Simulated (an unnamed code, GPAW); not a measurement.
# Ballistic transport through fluorene-2,7-dithiol between two Pt chains, from relaxation to T(E), part 2 of 4

Aim: the conductance of fluorene-2,7-dithiol between two Pt chains after relaxation, and whether geometry, basis or functional moves it most.

GPAW 26.7.0 and the unnamed code; unnamed-code plane waves; relaxation of the junction with the lead ends held; PAW set soft_1 (the session's first sound run).

So far: The structure; Relaxation.

**2. Relaxation (continued)**

Relaxation path (22 of 24):

```
step  energy less that of the first step (eV)  largest force component (eV/Å)
   1                                   0.0000                          4.4719
   2                                  -1.1710                          2.0934
   3                                  -1.4399                          0.5436
   4                                  -1.6034                          0.3271
   5                                  -1.7632                          0.2919
   6                                  -1.9102                          0.2297
   8                                  -2.1641                          0.1908
   9                                  -2.2178                          0.2264
  10                                  -2.2456                          0.1606
  11                                  -2.2565                          0.0947
  12                                  -2.2647                          0.0495
  13                                  -2.2687                          0.0529
  14                                  -2.2714                          0.0483
  15                                  -2.2768                          0.0968
  16                                  -2.2802                          0.0782
  17                                  -2.2838                          0.0878
  19                                  -2.2891                          0.0538
  20                                  -2.2901                          0.0286
  21                                  -2.2901                          0.0286
  22                                  -2.2906                          0.0292
  23                                  -2.2909                          0.0179
  24                                  -2.2911                          0.0189
```

The atoms that moved most (Å):

| atom | dx | dy | dz | length |
| --- | --- | --- | --- | --- |
| S31 | 0.218 | -1.402 | 0.111 | 1.423 |
| H27 | 0.119 | -1.390 | 0.162 | 1.405 |
| Pt7 | -1.215 | 0.520 | -0.420 | 1.386 |
| H18 | 0.226 | -1.353 | 0.065 | 1.373 |
| H17 | -0.116 | -1.336 | 0.039 | 1.342 |
| Pt33 | 1.167 | 0.452 | 0.354 | 1.301 |
| C26 | 0.081 | -1.288 | 0.135 | 1.297 |
| C21 | 0.036 | -1.263 | 0.168 | 1.275 |

The relaxed structure:

```cif
data_structure
_symmetry_space_group_name_H-M 'P 1'
_symmetry_Int_Tables_number 1
_cell_length_a 13.7012
_cell_length_b 11.0167
_cell_length_c 48.5013
_cell_angle_alpha 90.000
_cell_angle_beta 90.000
_cell_angle_gamma 90.000
_cell_volume 7320.89
loop_
_atom_site_label
_atom_site_type_symbol
_atom_site_fract_x
_atom_site_fract_y
_atom_site_fract_z
_atom_site_occupancy
Pt1 Pt 0.50000 0.50000 0.02474 1
Pt2 Pt 0.50000 0.50000 0.07422 1
Pt3 Pt 0.50000 0.50000 0.12371 1
Pt4 Pt 0.50000 0.50000 0.17319 1
Pt5 Pt 0.50000 0.50000 0.22267 1
Pt6 Pt 0.50000 0.50000 0.27216 1
Pt7 Pt 0.41141 0.54799 0.31308 1
Pt8 Pt 0.45030 0.53788 0.36169 1
S9 S 0.35656 0.56939 0.39695 1
C10 C 0.39020 0.55464 0.43181 1
H11 H 0.54679 0.52270 0.42997 1
H12 H 0.23699 0.58567 0.44046 1
C13 C 0.48374 0.53398 0.44347 1
C14 C 0.30843 0.56980 0.44970 1
C15 C 0.49324 0.52975 0.47196 1
C16 C 0.31805 0.56492 0.47805 1
H17 H 0.61900 0.42313 0.48512 1
H18 H 0.63908 0.58127 0.48561 1
C19 C 0.41090 0.54496 0.48960 1
H20 H 0.25400 0.57687 0.49113 1
C21 C 0.58364 0.51087 0.48949 1
C22 C 0.44207 0.53667 0.51803 1
C23 C 0.54455 0.51670 0.51872 1
H24 H 0.31071 0.56119 0.54276 1
C25 C 0.38930 0.54535 0.54295 1
C26 C 0.59306 0.50582 0.54362 1
H27 H 0.67174 0.49058 0.54441 1
C28 C 0.43755 0.53336 0.56792 1
C29 C 0.53975 0.51297 0.56881 1
H30 H 0.39753 0.53971 0.58729 1
S31 S 0.60885 0.49088 0.59890 1
Pt32 Pt 0.54002 0.48931 0.63926 1
Pt33 Pt 0.58471 0.54309 0.68591 1
Pt34 Pt 0.50000 0.50000 0.72784 1
Pt35 Pt 0.50000 0.50000 0.77733 1
Pt36 Pt 0.50000 0.50000 0.82681 1
Pt37 Pt 0.50000 0.50000 0.87629 1
Pt38 Pt 0.50000 0.50000 0.92578 1
Pt39 Pt 0.50000 0.50000 0.97526 1
```

This step gave:

| Property | Result |
| --- | --- |
| free energy | -205548.3242 eV |
| smearing term TS | 1.079 eV |
| symmetry operations | 1 |

The relaxation lowered the energy of the cell by 2.29 eV.

**3. Plane-wave reference (PBE)**

A plane-wave run comes first: its basis does not favour the atoms, so it serves as the reference for the orbital bases.

This step: unnamed-code plane waves; Landauer transmission by layers, zero bias; PAW set soft_1 (unnamed code).

Contents of input.yaml:

```yaml
crystal:
  lattice:
    - [13.7012049242, 0.0, 0.0]
    - [0.0, 11.0166934719, 0.0]
    - [0.0, 0.0, 48.5013488493]
  atoms:
    - { symbol: Pt, position: [0.5, 0.5, 0.0247415799] }
    - { symbol: Pt, position: [0.5, 0.5, 0.0742247398] }
    - { symbol: Pt, position: [0.5, 0.5, 0.1237078997] }
    - { symbol: Pt, position: [0.5, 0.5, 0.1731910596] }
    - { symbol: Pt, position: [0.5, 0.5, 0.2226742195] }
    - { symbol: Pt, position: [0.5, 0.5, 0.2721573794] }
    - { symbol: Pt, position: [0.4114081956, 0.5479894157, 0.3130841573] }
    - { symbol: Pt, position: [0.450302411, 0.5378769399, 0.3616875511] }
    - { symbol: S, position: [0.3565556035, 0.5693947007, 0.3969467827] }
    - { symbol: C, position: [0.3902045041, 0.5546354312, 0.4318057505] }
    - { symbol: H, position: [0.5467874605, 0.5227018755, 0.4299735242] }
    - { symbol: H, position: [0.2369923613, 0.5856740461, 0.44046292] }
    - { symbol: C, position: [0.4837420883, 0.5339766449, 0.4434665615] }
    - { symbol: C, position: [0.3084344104, 0.5697987527, 0.4496982998] }
    - { symbol: C, position: [0.4932354802, 0.5297546864, 0.4719632942] }
    - { symbol: C, position: [0.3180499114, 0.5649198839, 0.4780548085] }
    - { symbol: H, position: [0.618998352, 0.4231269874, 0.4851206523] }
    - { symbol: H, position: [0.6390810348, 0.5812698668, 0.4856091867] }
    - { symbol: C, position: [0.4109048076, 0.5449616727, 0.4896016811] }
    - { symbol: H, position: [0.254001241, 0.5768739565, 0.4911299902] }
    - { symbol: C, position: [0.5836440809, 0.510866606, 0.489486452] }
    - { symbol: C, position: [0.4420708024, 0.5366666097, 0.5180304966] }
    - { symbol: C, position: [0.5445527433, 0.5166983243, 0.5187165804] }
    - { symbol: H, position: [0.3107058997, 0.5611888691, 0.5427561643] }
    - { symbol: C, position: [0.3892960782, 0.5453542762, 0.5429460143] }
    - { symbol: C, position: [0.593059236, 0.5058163551, 0.5436243001] }
    - { symbol: H, position: [0.671740255, 0.4905812337, 0.5444104712] }
    - { symbol: C, position: [0.4375464869, 0.5333597801, 0.5679186362] }
    - { symbol: C, position: [0.5397534114, 0.5129739623, 0.5688067353] }
    - { symbol: H, position: [0.3975297263, 0.5397061697, 0.5872932726] }
    - { symbol: S, position: [0.6088490632, 0.4908771268, 0.5988981019] }
    - { symbol: Pt, position: [0.5400212077, 0.4893061901, 0.6392615984] }
    - { symbol: Pt, position: [0.5847081016, 0.5430909419, 0.6859135693] }
    - { symbol: Pt, position: [0.5, 0.5, 0.7278426206] }
    - { symbol: Pt, position: [0.5, 0.5, 0.7773257805] }
    - { symbol: Pt, position: [0.5, 0.5, 0.8268089404] }
    - { symbol: Pt, position: [0.5, 0.5, 0.8762921003] }
    - { symbol: Pt, position: [0.5, 0.5, 0.9257752602] }
    - { symbol: Pt, position: [0.5, 0.5, 0.9752584201] }
kpoints:
  mp_grid: { grid: [1, 1, 2] }
hamiltonian:
  xc: pbe
  pseudopotentials: { kind: paw, paw: { folder: soft_1 } }
scf:
  occupations: { method: fermi_dirac, width: 0.1 }
output:
  transmission:
    leads: [[0, 1]]
    e_range: [-2, 2]
    de: 0.025
    kmesh: [1, 1]
    reduced_basis: true
  write_potential: true
  write_density: true
  volumetric_format: npy
```

Launch:

```console
dft run input.yaml --threads 4 --pin off --max-ram 8192MiB --backend cpu --events-out ev --progress --plain --runs-dir out
```

Numbers of over 12 decimals in the logs are rounded to 6 here.

Output:

```text
Engine: dft, aarch64-unknown-linux-gnu
Pseudopotentials: kind: paw
Pseudopotential: Pt, paw, valence charge 18, recommended cutoff 420 eV (normal), soft_1/Pt.paw
Pseudopotential: S, paw, valence charge 6, recommended cutoff 420 eV (normal), soft_1/S.paw
Pseudopotential: C, paw, valence charge 4, recommended cutoff 420 eV (normal), soft_1/C.paw
Pseudopotential: H, paw, valence charge 1, recommended cutoff 420 eV (normal), soft_1/H.paw
Functional definition: PBE
  parameter kappa = 0.804
  parameter beta = 0.066725
  exchange = pbe_x(kappa = kappa, mu = beta*pi^2/3)
  correlation = pbe_c(beta = beta)
Crystal: 39 atoms, lattice volume = 7320.889 Å³
Basis set: ecut = 420 eV, 143075 PW (Γ)
Bands: 219, of which v1, the nominal top of the filled ones, is band 180 counted from 1 (179 counted from 0)
Symmetry: 1 space group operations
Space group: P1 (ITA 1), of the structure as read, at distance tolerance 1.9e-4 Å
k-points: 2
Non-local potential: Pt, projectors of the file, l = 0: 3, l = 1: 2, l = 2: 2, l = 3: 1
Non-local potential: S, projectors of the file, l = 0: 2, l = 1: 2, l = 2: 1
Non-local potential: C, projectors of the file, l = 0: 2, l = 1: 2, l = 2: 1
Non-local potential: H, projectors of the file, l = 0: 2, l = 1: 1
PAW form: soft (Blöchl's): semilocal exchange-correlation on the pseudo side does not see the compensation charge
PAW one-centre angular grid: Pt, 590 points (default); XC on 64 Gauss nodes
PAW one-centre angular grid: S, 110 points (default); XC on 64 Gauss nodes
PAW one-centre angular grid: C, 110 points (default); XC on 64 Gauss nodes
PAW one-centre angular grid: H, 110 points (default); XC on 64 Gauss nodes
Initial density: superposition of atomic densities (neutral atoms: chi_scale 0, normalization atom)
Initial wavefunctions: pseudopotential atomic-orbital guess
Functional: x = pbe(κ = 0.804, μ = 0.219515), c = pbe(β = 0.066725)
SCF iter   1: F=—  HF=-205569.330118 eV  |F-HF|=—  |Δ(HF+E_count)|=         —  Δρ=3.10e-2  dr2=1.97e2  ethr=3.10e-3  ⟨swp⟩=19.5  Hψ=3848  notcnv=0  defer=32
preconditioner: auto → LDOS  [metal: Δε(μ)=0.028 eV  Ē_g=6.061 eV  σ=0.100 eV  W_gap=0.07  n_scr=554 (ndim 8)  ℏωp=6.4 eV  f_vac=0.833  D(μ)=34.70/eV (n_scr^D=100)  β→1.0]
SCF iter   2: F=—  HF=-205550.780797 eV  |F-HF|=—  |Δ(HF+E_count)|=    1.85e1  Δρ=1.38e-2  dr2=1.81e1  ethr=3.10e-3  ⟨swp⟩=9.0  Hψ=1582  notcnv=0  defer=29
SCF iter   3: F=—  HF=-205550.159629 eV  |F-HF|=—  |Δ(HF+E_count)|=   6.21e-1  Δρ=9.33e-3  dr2=8.65e0  ethr=3.10e-3  ⟨swp⟩=5.0  Hψ=1325  notcnv=0  defer=22
SCF iter   4: F=—  HF=-205548.472196 eV  |F-HF|=—  |Δ(HF+E_count)|=    1.69e0  Δρ=2.58e-3  dr2=1.25e0  ethr=2.40e-3  ⟨swp⟩=3.0  Hψ=1233  notcnv=0  defer=32
[...]
SCF iter   8: F=—  HF=-205548.324129 eV  |F-HF|=—  |Δ(HF+E_count)|=   5.12e-4  Δρ=9.70e-5  dr2=1.39e-3  ethr=3.18e-6  ⟨swp⟩=3.0  Hψ=1044  notcnv=0  defer=33
SCF iter   9: F=—  HF=-205548.324230 eV  |F-HF|=—  |Δ(HF+E_count)|=   1.02e-4  Δρ=5.07e-5  dr2=4.25e-4  ethr=3.87e-7  ⟨swp⟩=2.0  Hψ=904  notcnv=0  defer=33
SCF iter  10: F=—  HF=-205548.324311 eV  |F-HF|=—  |Δ(HF+E_count)|=   8.05e-5  Δρ=2.73e-5  dr2=1.22e-4  ethr=1.18e-7  ⟨swp⟩=2.0  Hψ=867  notcnv=0  defer=33
SCF iter  11: F=—  HF=-205548.324327 eV  |F-HF|=—  |Δ(HF+E_count)|=   1.62e-5  Δρ=1.16e-5  dr2=2.20e-5  ethr=3.38e-8  ⟨swp⟩=2.0  Hψ=928  notcnv=0  defer=33
SCF iter  12: F=—  HF=-205548.324352 eV  |F-HF|=—  |Δ(HF+E_count)|=   2.50e-5  Δρ=4.95e-6  dr2=3.68e-6  ethr=6.11e-9  ⟨swp⟩=2.5  Hψ=1043  notcnv=0  defer=33
SCF iter  13: F=—  HF=-205548.324358 eV  |F-HF|=—  |Δ(HF+E_count)|=   5.79e-6  Δρ=2.11e-6  dr2=7.92e-7  ethr=1.02e-9  ⟨swp⟩=3.0  Hψ=1067  notcnv=0  defer=33
SCF iter  14: F=—  HF=-205548.324359 eV  |F-HF|=—  |Δ(HF+E_count)|=   1.19e-6  Δρ=8.93e-7  dr2=1.50e-7  ethr=2.20e-10  ⟨swp⟩=2.0  Hψ=1025  notcnv=0  defer=33
SCF iter  15: F=-205548.324360 eV  HF=-205548.324359 eV  |F-HF|=1.11e-7  |Δ(HF+E_count)|=   4.41e-7  Δρ=3.77e-7  dr2=2.44e-8  ethr=2.78e-11  ⟨swp⟩=45.0  Hψ=2601  notcnv=0
SCF 1 converged in 15 iterations: F = -205548.324360 eV  dr2 = 2.44e-8
[...]
WARN: The input density's exchange-correlation potential varies sharply where the density is thin. Do not read a vacuum level from v_tot or v_xc, or from such a field of the output density. On a cell that repeats whose density bears no net charge and no dipole along the vacuum's axis use v_es (v_loc + v_h of the components); under efield.dipole_correction with no amplitude use v_es + v_field, which holds any external [...]
SCF converged after 15 iterations
the last check of whether an eigenvalue changes by more than its tolerance under the output density was not made (no_room)
Free energy (F): -205548.324360 eV
Harris-Foulkes:  -205548.324359 eV  (|F-HF|=1.11e-7)
Internal energy: -205547.245297 eV  (E = F + TS)
E sigma→0 (E₀):  -205547.784828 eV
Entropy (-TS):   -1.079062 eV (-27.668 meV/atom)
Fermi energy:    -4.485665 eV
--- Per-component energies (eV) ---
  E_band       = -10543.094349
  E_kinetic    = 10990.638774
  E_local      = -129516.636559  (includes V_loc(G=0)·N_el)
  E_nonlocal   = 3662.274249
  E_hartree    = 57422.781313
  E_xc         = -4524.149158
  E_vxc        = -5274.191440  (∫ρ·V_xc dr)
  E_paw        = -154283.637501  (= ΣΔE_a)
  E_vpaw       = -5250.751841  (= ΣTr[D̂ρ^β])
  E_aug_tail   = 0.009293  (compensation charges beyond the density's cutoff)
  E_ewald      = 10701.474292
  E_smearing   = -1.079062  (= −TS)
  E_closure    = -0.000000  (closes the sum)
  Σ components = -205548.324360   (vs F -205548.324360, Δ=0.00e0)
--- Band table (eV) ---
  k-point 0: bands = [... 176 lower, -4.7068, -4.6210, -4.5930, -4.5366, -4.4796, -4.3683, -4.3513, -4.2271, ... 35 higher]
  k-point 1: bands = [... 176 lower, -4.6862, -4.6492, -4.5763, -4.5559, -4.4720, -4.3607, -4.3354, -4.2586, ... 35 higher]
Error: transmission: the layers need 7.46 GiB and 6.83 GiB are left: raise the memory limit; a lower cutoff, a narrower range of energies or a smaller cross-section takes less, and so, most of all in a narrow cell, do fewer energies or wavevectors
```

Wall time 7.2 min (4 threads of Arm Neoverse V1, shared host); peak memory 7.1 GiB.

The column dr2 measures how far the density is from self-consistency, as an energy; F and HF (Harris–Foulkes) agree once it is small.

The run ended with an error after its SCF cycle had converged; no result of it is taken.

The program's message: “Error: transmission: the layers need 7.46 GiB and 6.83 GiB are left: raise the memory limit; a lower cutoff, a narrower range of energies or a smaller cross-section takes less, and so, most of all in …”

(Continued in part 3 of 4.)

[Logs are printed without paths, hosts, clocks, repeated set-up lines and the standing remarks that a program may print on its own settings, such as how far it seeks lower states.]

[Hosts, paths, dates, database ids (printed as entryN), source tags and the programs' standing remarks are cut or masked in the printed files.]
